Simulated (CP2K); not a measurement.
# NEXAFS of sulfolane from linear-response TDDFT

Aim: the absorption lines of gas-phase sulfolane (C K edge), atom by atom, and how they depend on functional, basis and the core-level correction.

Method: linear-response TDDFT with core-valence separation, all-electron GAPW, in CP2K 2026.2.

This is a report of a sequence of runs, with most program output left out.

## Step 1: The starting structure

Bond lengths: O1–S2 1.448 Å, S2–O3 1.448 Å, S2–C4 1.787 Å, C4–C5 1.524 Å, C5–C6 1.527 Å, S2–C7 1.787 Å, C6–C7 1.524 Å, C4–H8 1.094 Å, C4–H9 1.092 Å, C5–H10 1.094 Å, C5–H11 1.097 Å, C6–H12 1.094 Å, C6–H13 1.097 Å, C7–H14 1.092 Å. Angles: O1–S2–O3 122.3°, O1–S2–C4 108.8°, O1–S2–C7 108.6°, O3–S2–C4 108.6°, O3–S2–C7 108.8°, C4–S2–C7 96.5°, S2–C4–C5 105.2°, S2–C4–H8 107.8°, S2–C4–H9 109.9°, C5–C4–H8 111.0°, C5–C4–H9 112.6°, H8–C4–H9 110.1°, C4–C5–C6 106.1°, C4–C5–H10 111.4°.

## Step 2: Relaxing the start structure

The start structure is a rough guess, built from the bonding pattern.

The input, run.inp:

```
&GLOBAL
  PROJECT mol
  RUN_TYPE GEO_OPT
  PRINT_LEVEL LOW
  PREFERRED_DIAG_LIBRARY SCALAPACK
&END GLOBAL
&MOTION
  &GEO_OPT
    OPTIMIZER BFGS
    MAX_ITER 60
    MAX_FORCE 6.0E-4
    MAX_DR 6.0E-3
    RMS_DR 3.0E-3
  &END GEO_OPT
&END MOTION
&FORCE_EVAL
  &DFT
    BASIS_SET_FILE_NAME BASIS_MOLOPT_UZH
    POTENTIAL_FILE_NAME POTENTIAL_UZH
    CHARGE 0
    &MGRID
      CUTOFF 320
      REL_CUTOFF 40
    &END MGRID
    &SCF
      EPS_SCF 1.0E-6
      MAX_SCF 60
    &END SCF
    &XC
      &XC_FUNCTIONAL PBE
      &END XC_FUNCTIONAL
    &END XC
  &END DFT
  &SUBSYS
    &CELL
      ABC 12 12 12
      PERIODIC XYZ
    &END CELL
    &TOPOLOGY
      &CENTER_COORDINATES
      &END CENTER_COORDINATES
    &END TOPOLOGY
    &COORD
      O     2.141600    1.223000   -0.514500
      S     1.166600    0.782100    0.461200
      O     1.293700    1.080000    1.872700
      C    -0.460400    1.280600   -0.083300
      C    -1.059500    0.043100   -0.741800
      C    -0.589400   -1.148500    0.089900
      C     0.915300   -0.975700    0.263100
      H    -1.034800    1.571200    0.801100
      H    -0.379200    2.124200   -0.771700
      H    -2.150800    0.103700   -0.787900
      H    -0.683900   -0.053000   -1.767700
      H    -0.829500   -2.101700   -0.390400
      H    -1.082600   -1.131300    1.069300
      H     1.300600   -1.506500    1.135900
      H     1.452400   -1.291300   -0.636100
    &END COORD
    &KIND O
      BASIS_SET TZV2P-MOLOPT-PBE-GTH-q6
      POTENTIAL GTH-PBE-q6
    &END KIND
    &KIND S
      BASIS_SET TZV2P-MOLOPT-PBE-GTH-q6
      POTENTIAL GTH-PBE-q6
    &END KIND
    &KIND C
      BASIS_SET TZV2P-MOLOPT-PBE-GTH-q4
      POTENTIAL GTH-PBE-q4
    &END KIND
    &KIND H
      BASIS_SET TZV2P-MOLOPT-PBE-GTH-q1
      POTENTIAL GTH-PBE-q1
    &END KIND
  &END SUBSYS
&END FORCE_EVAL
```

Launch:

```bash
$ OMP_NUM_THREADS=4 cp2k.psmp -i run.inp -o run.out
```

It took 2.4 min on 4 threads of Arm Neoverse V1, shared host; peak memory 1.1 GiB; 6.2 min of CPU time.

The optimisation converged. Bond lengths (Å): O1–S2 1.460, S2–O3 1.460, S2–C4 1.831, S2–C7 1.828, C4–C5 1.531, C5–C6 1.543, C6–C7 1.531, C–H 1.095 to 1.100.

## Step 3: C K edge, PBEh(45%), aug-cc-pVDZ

One atom of each bonding pattern is excited: C4 (bonded to C, S and 2 H), counted 2 times and C5 (bonded to 2 C and 2 H), counted 2 times.

The input, run.inp:

```
&GLOBAL
  PROJECT mol
  RUN_TYPE ENERGY
  PRINT_LEVEL LOW
  PREFERRED_DIAG_LIBRARY SCALAPACK
&END GLOBAL
&FORCE_EVAL
  &DFT
    BASIS_SET_FILE_NAME EMSL_BASIS_SETS
    POTENTIAL_FILE_NAME POTENTIAL
    AUTO_BASIS RI_XAS MEDIUM
    CHARGE 0
    &MGRID
      CUTOFF 300
      REL_CUTOFF 50
      NGRIDS 5
    &END MGRID
    &QS
      METHOD GAPW
    &END QS
    &POISSON
      PERIODIC NONE
      PSOLVER WAVELET
    &END POISSON
    &SCF
      SCF_GUESS ATOMIC
      EPS_SCF 1.0E-07
      MAX_SCF 60
    &END SCF
    &XC
      &XC_FUNCTIONAL
        &HYB_GGA_XC_PBEH
          _BETA 0.45
        &END HYB_GGA_XC_PBEH
      &END XC_FUNCTIONAL
      &HF
        FRACTION 0.45
        &MEMORY
          MAX_MEMORY 6000
        &END MEMORY
      &END HF
    &END XC
    &XAS_TDP
      &DONOR_STATES
        DEFINE_EXCITED BY_INDEX
        ATOM_LIST 4 5
        STATE_TYPES 1s 1s
        N_SEARCH 11
        LOCALIZE
      &END DONOR_STATES
      TAMM_DANCOFF T
      N_EXCITED 30
      GRID C 150 200
      &KERNEL
        RI_REGION 3
        &XC_FUNCTIONAL
          &HYB_GGA_XC_PBEH
            _BETA 0.45
          &END HYB_GGA_XC_PBEH
        &END XC_FUNCTIONAL
        &EXACT_EXCHANGE
          FRACTION 0.45
        &END EXACT_EXCHANGE
      &END KERNEL
    &END XAS_TDP
    &LOCALIZE
    &END LOCALIZE
  &END DFT
  &SUBSYS
    &CELL
      ABC 13 13 13
      PERIODIC NONE
    &END CELL
    &TOPOLOGY
      &CENTER_COORDINATES
      &END CENTER_COORDINATES
    &END TOPOLOGY
    &COORD
      O     2.191699    1.223979   -0.501238
      S     1.182552    0.796742    0.462967
      O     1.311422    1.134954    1.876906
      C    -0.481888    1.290589   -0.118267
      C    -1.077908    0.032439   -0.754560
      C    -0.602459   -1.164607    0.095090
      C     0.907837   -1.001873    0.284168
      H    -1.033624    1.606537    0.776044
      H    -0.353967    2.137009   -0.800770
      H    -2.173436    0.090390   -0.795420
      H    -0.715410   -0.074633   -1.787346
      H    -0.839196   -2.123029   -0.385406
      H    -1.106906   -1.153500    1.072269
      H     1.315764   -1.484746    1.178186
      H     1.475521   -1.310251   -0.602623
    &END COORD
    &KIND O
      BASIS_SET aug-cc-pVDZ
      POTENTIAL ALL
    &END KIND
    &KIND S
      BASIS_SET aug-cc-pVDZ
      POTENTIAL ALL
    &END KIND
    &KIND C
      BASIS_SET aug-cc-pVDZ
      POTENTIAL ALL
    &END KIND
    &KIND H
      BASIS_SET aug-cc-pVDZ
      POTENTIAL ALL
    &END KIND
  &END SUBSYS
&END FORCE_EVAL
```

It took 74 s on 4 threads; peak memory 3.1 GiB; 3.8 min of CPU time.

237 basis functions. The leading line of an atom is its first one with 35 % of the strongest within 2.5 eV of its lowest line over the strength cut. The first lines with a strength over 0.0015, states within 0.01 eV together:

| atom | energy (eV) | states | strength, one atom |
| --- | --- | --- | --- |
| C4 (bonded to C, S and 2 H), 2 alike | 284.34 | 1 | 0.0520 |
|  | 284.81 | 1 | 0.0074 |
|  | 285.12 | 1 | 0.0175 |
|  | 286.35 | 1 | 0.0015 |
|  | 286.50 | 1 | 0.0037 |
|  | 286.70 | 1 | 0.0033 |
|  | 286.80 | 1 | 0.0020 |
| C5 (bonded to 2 C and 2 H), 2 alike | 284.34 | 1 | 0.0096 |
|  | 284.80 | 1 | 0.0194 |
|  | 285.42 | 1 | 0.0101 |
|  | 285.69 | 1 | 0.0022 |
|  | 285.97 | 1 | 0.0174 |
|  | 286.08 | 1 | 0.0056 |
|  | 286.34 | 1 | 0.0036 |

On this uncorrected scale the thresholds (GW2X ionisation energy less its shift, from the run below) lie at C4 287.1 and C5 286.9 eV; lines above them are discretised continuum.

Broadened with Gaussians of full width 0.5 eV, alike atoms added (oscillator strength per eV; rows of zeros left out):

| E (eV) | sum | C4 | C5 |
| --- | --- | --- | --- |
| 283.75 | 0.005 | 0.004 | 0.001 |
| 284.00 | 0.065 | 0.055 | 0.010 |
| 284.25 | 0.215 | 0.179 | 0.036 |
| 284.50 | 0.211 | 0.157 | 0.054 |
| 284.75 | 0.148 | 0.072 | 0.076 |
| 285.00 | 0.129 | 0.077 | 0.052 |
| 285.25 | 0.094 | 0.058 | 0.036 |
| 285.50 | 0.062 | 0.015 | 0.047 |
| 285.75 | 0.068 | 0.004 | 0.064 |
| 286.00 | 0.102 | 0.008 | 0.094 |
| 286.25 | 0.087 | 0.018 | 0.069 |
| 286.50 | 0.076 | 0.030 | 0.045 |
| 286.75 | 0.063 | 0.030 | 0.033 |
| 287.00 | 0.053 | 0.018 | 0.035 |
| 287.25 | 0.081 | 0.026 | 0.055 |
| 287.50 | 0.117 | 0.048 | 0.070 |
| 287.75 | 0.096 | 0.040 | 0.056 |
| 288.00 | 0.089 | 0.043 | 0.046 |
| 288.25 | 0.099 | 0.058 | 0.041 |
| 288.50 | 0.089 | 0.055 | 0.033 |
| 288.75 | 0.075 | 0.046 | 0.029 |
| 289.00 | 0.071 | 0.044 | 0.028 |
| 289.25 | 0.060 | 0.028 | 0.032 |
| 289.50 | 0.059 | 0.027 | 0.032 |
| 289.75 | 0.082 | 0.044 | 0.038 |

## Step 4: GW2X correction, C K edge

Changed: GW2X switched on. The orbitals of the earlier run with this functional and basis are copied in, so most of the SCF is skipped.

Edit run.inp of step 3 so:

```diff
@@ -25,3 +25,3 @@
     &SCF
-      SCF_GUESS ATOMIC
+      SCF_GUESS RESTART
       EPS_SCF 1.0E-07
@@ -64,2 +64,4 @@
       &END KERNEL
+      &GW2X
+      &END GW2X
     &END XAS_TDP
```

It took 34 s on 4 threads; peak memory 3.2 GiB; 1.7 min of CPU time.

The closing ENERGY line (-703.327 Ha) differs from the SCF total energy (-705.435 Ha); it is printed after the GW2X step and isn't used here.

Against PBEh(45%) in aug-cc-pVDZ, the leading lines move by +5.60 eV (C4, to 289.94) and +5.92 eV (C5, to 290.26).

```
atom  GW2X shift (eV)  core ionisation energy (eV)  leading line (eV)  term value (eV)
  C4             5.60                       292.72             289.94             2.78
  C5             5.93                       292.78             290.26             2.52
```

## Step 5: Another functional, C K edge

Changed: functional from PBEh(45%) to BHandHLYP.

Edit run.inp of step 3 so:

```diff
@@ -31,8 +31,7 @@
       &XC_FUNCTIONAL
-        &HYB_GGA_XC_PBEH
-          _BETA 0.45
-        &END HYB_GGA_XC_PBEH
+        &HYB_GGA_XC_BHANDHLYP
+        &END HYB_GGA_XC_BHANDHLYP
       &END XC_FUNCTIONAL
       &HF
-        FRACTION 0.45
+        FRACTION 0.5
         &MEMORY
@@ -56,8 +55,7 @@
         &XC_FUNCTIONAL
-          &HYB_GGA_XC_PBEH
-            _BETA 0.45
-          &END HYB_GGA_XC_PBEH
+          &HYB_GGA_XC_BHANDHLYP
+          &END HYB_GGA_XC_BHANDHLYP
         &END XC_FUNCTIONAL
         &EXACT_EXCHANGE
-          FRACTION 0.45
+          FRACTION 0.5
         &END EXACT_EXCHANGE
```

Run time: 1.8 min. Hardware: 4 threads; peak memory 3.1 GiB.

Against PBEh(45%) in aug-cc-pVDZ, the leading lines move by +1.98 eV (C4, to 286.32) and +1.73 eV (C5, to 286.07); the strength of C4's goes from 0.0520 to 0.0561.

## Step 6: Another basis, C K edge

Changed: basis from aug-cc-pVDZ to pc-2.

Edit run.inp of step 3 so:

```diff
@@ -95,3 +95,3 @@
     &KIND O
-      BASIS_SET aug-cc-pVDZ
+      BASIS_SET pc-2
       POTENTIAL ALL
@@ -99,3 +99,3 @@
     &KIND S
-      BASIS_SET aug-cc-pVDZ
+      BASIS_SET pc-2
       POTENTIAL ALL
@@ -103,3 +103,3 @@
     &KIND C
-      BASIS_SET aug-cc-pVDZ
+      BASIS_SET pc-2
       POTENTIAL ALL
@@ -107,3 +107,3 @@
     &KIND H
-      BASIS_SET aug-cc-pVDZ
+      BASIS_SET pc-2
       POTENTIAL ALL
```

Wall time 2 min (4 threads); peak memory 5.9 GiB.

Against PBEh(45%) in aug-cc-pVDZ, the leading lines move by -0.13 eV (C4, to 284.21) and -0.03 eV (C5, to 284.31). The next line of C4 over the strength cut lies 0.54 eV higher, against 0.47.

| atom | energy (eV) | states | strength, one atom |
| --- | --- | --- | --- |
| C4 (bonded to C, S and 2 H), 2 alike | 284.21 | 1 | 0.0540 |
|  | 284.75 | 1 | 0.0105 |
|  | 284.92 | 1 | 0.0187 |
|  | 286.38 | 1 | 0.0042 |
| C5 (bonded to 2 C and 2 H), 2 alike | 284.31 | 1 | 0.0123 |
|  | 284.69 | 1 | 0.0241 |
|  | 285.38 | 1 | 0.0267 |
|  | 285.89 | 1 | 0.0074 |

## Step 7: Full TDDFT, C K edge

Changed: the Tamm–Dancoff approximation dropped. The orbitals of the earlier run with this functional and basis are copied in, so most of the SCF is skipped.

Edit run.inp of step 3 so:

```diff
@@ -25,3 +25,3 @@
     &SCF
-      SCF_GUESS ATOMIC
+      SCF_GUESS RESTART
       EPS_SCF 1.0E-07
@@ -50,3 +50,3 @@
       &END DONOR_STATES
-      TAMM_DANCOFF T
+      TAMM_DANCOFF F
       N_EXCITED 30
```

Wall time 31 s (4 threads); peak memory 3 GiB; 97 s of CPU time.

Against PBEh(45%) in aug-cc-pVDZ, the leading lines stay where they were.

## Step 8: Scalar relativity, C K edge

Changed: relativity from none to ZORA.

Edit run.inp of step 3 so:

```diff
@@ -29,2 +29,7 @@
     &END SCF
+    &RELATIVISTIC
+      METHOD ZORA
+      ZORA_TYPE MP
+      TRANSFORMATION ATOM
+    &END RELATIVISTIC
     &XC
```

Elapsed: 75 s, on 4 threads; peak memory 3.1 GiB.

Against PBEh(45%) in aug-cc-pVDZ, the leading lines move by +0.29 eV (C4, to 284.63) and +0.30 eV (C5, to 284.64).

## Step 9: The C K edge level by level

| level | exact exchange (%) | C4 (eV) | C5 (eV) |
| --- | --- | --- | --- |
| PBEh(45%) | 45 | 284.34 | 284.34 |
| BHandHLYP | 50 | 286.32 | 286.07 |
| PBEh(45%) + GW2X | 45 | 289.94 | 290.26 |

Leading lines.

## Step 10: Results

```
C 1s ionisation energy, PBEh(45%) + GW2X  : C4 292.72 and C5 292.78 eV
C K edge, leading lines, PBEh(45%) + GW2X : C4 289.94 eV and C5 290.26 eV
```

What this shows: ZORA raises the C K line by 0.29 eV in this basis. At the C K edge the leading line of C4 moves from 284.3 eV (PBEh(45%)) to 286.3 eV (BHandHLYP); with GW2X it lies at 289.9 eV (PBEh(45%)). At PBEh(45%) + GW2X the leading lines run from C4 (bonded to C, S and 2 H) to C5 (bonded to 2 C and 2 H) over 0.32 eV. Lines are vertical, at one geometry, with no vibrational structure. GW2X ionisation energies and lines can be off by 1 to 2 eV either way, and a good line position may hide errors that cancel. These values hold no scalar relativity, about 0.1 eV for C 1s. Rydberg lines, and the discretised continuum above threshold, depend on the basis and the box.

[Logs are printed without paths, hosts, clocks, repeated set-up lines and the standing remarks that a program may print on its own settings, such as how far it seeks lower states.]

[Hosts, paths, dates, database ids (printed as entryN), source tags and the programs' standing remarks are cut or masked in the printed files.]
